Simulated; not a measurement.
Entries from a set of simulations; values are calculated unless marked as measured.

## Simulated STM of Hf(0001)-(√3×√3)R30°-La surface alloy

The cell holds 12 atoms: 11 Hf and 1 La. Its edges and angles: a = 5.543 Å, b = 5.543 Å, c = 25.406 Å, α = 90.0°, β = 90.0°, γ = 60.0°. Vacuum lies along c.

```
Hf La
1.0
     5.54256    0.00000    0.00000
     2.77128    4.80000    0.00000
     0.00000    0.00000   25.40560
Hf La
11 1
Cartesian
  0.9238 1.6000 8.5000
  3.6950 3.2000 8.5000
  3.6950 0.0000 8.5000
  0.0000 0.0000 11.0312
  2.7713 1.6000 11.0312
  5.5426 3.2000 11.0312
  0.8968 1.6467 13.5650
  3.7490 3.2000 13.5650
  3.6681 -0.0467 13.5650
  0.0000 0.0000 15.8522
  2.7713 1.6000 15.8522
  5.5426 3.2000 16.7145
```

| Item | Value |
| --- | --- |
| method | plane-wave DFT, PBEsol, built-in PAW; Tersoff-Hamann images (and 1 further level or step) |
| program | unnamed code |
| settings of one run | cutoff 420 eV, 12×12×1 k-mesh, Fermi-Dirac occupations, smearing width 0.05 eV, surface Hf(0001)-(√3×√3)R30°-La surface alloy, biases (-0.2, -0.7, -1.5, 0.2, 0.7, 1.5) V, heights (3, 5) Å |
| cost | 4 runs, 5.4 min in all on 4 threads of Arm Neoverse V2, shared host (the runs of this entry) |
| notes | The program’s warnings: xc potential rough in thin density. The in-plane cell was held at the value typed in, not relaxed. Spin-orbit coupling is left out, which matters for the bands of elements this heavy. |
| work function | 3.25 eV |
| filled states, sample bias -0.2 V, setpoint the mean density at 3 Å | corrugation 0.13 Å, highest 1.6 Å off the nearest upper atom (Hf) |
| filled states, sample bias -0.2 V, setpoint the mean density at 5 Å | corrugation 0.076 Å, highest over Hf |
| filled states, sample bias -0.7 V, setpoint the mean density at 3 Å | corrugation 0.29 Å, highest 1.6 Å off the nearest upper atom (Hf) |
| filled states, sample bias -0.7 V, setpoint the mean density at 5 Å | corrugation 0.098 Å, highest over Hf |
| filled states, sample bias -1.5 V, setpoint the mean density at 3 Å | corrugation 0.43 Å, highest 1.6 Å off the nearest upper atom (Hf) |
| filled states, sample bias -1.5 V, setpoint the mean density at 5 Å | corrugation 0.17 Å, highest over Hf |
| empty states, sample bias +0.2 V, setpoint the mean density at 3 Å | corrugation 0.072 Å, highest 1.7 Å off the nearest upper atom (Hf) |
| empty states, sample bias +0.2 V, setpoint the mean density at 5 Å | corrugation 0.038 Å, highest 0.7 Å off the nearest upper atom (Hf) |
| empty states, sample bias +0.7 V, setpoint the mean density at 3 Å | corrugation 0.10 Å, highest 1.6 Å off the nearest upper atom (Hf) |
| empty states, sample bias +0.7 V, setpoint the mean density at 5 Å | corrugation 0.081 Å, highest over Hf |
| empty states, sample bias +1.5 V, setpoint the mean density at 3 Å | corrugation 0.14 Å, highest over La |
| empty states, sample bias +1.5 V, setpoint the mean density at 5 Å | corrugation 0.0096 Å, too flat to name a site |

The bright spots lie over a site between the upper atoms or, by bias and height, over Hf in the filled states and over a site between the upper atoms or, by bias and height, over a point to the side of Hf or, by bias and height, over Hf or, by bias and height, over La in the empty states, with corrugations from 0.0096 to 0.43 Å. Between 3 and 5 Å the density falls as exp(−2κz) with κ from 0.76 to 1.01 Å⁻¹, so the current drops by a factor of 4.6 to 7.5 per ångström.

[Logs are printed without paths, hosts, clocks, repeated set-up lines and the standing remarks that a program may print on its own settings, such as how far it seeks lower states.]

[Hosts, paths, dates, database ids (printed as entryN), source tags and the programs' standing remarks are cut or masked in the printed files.]
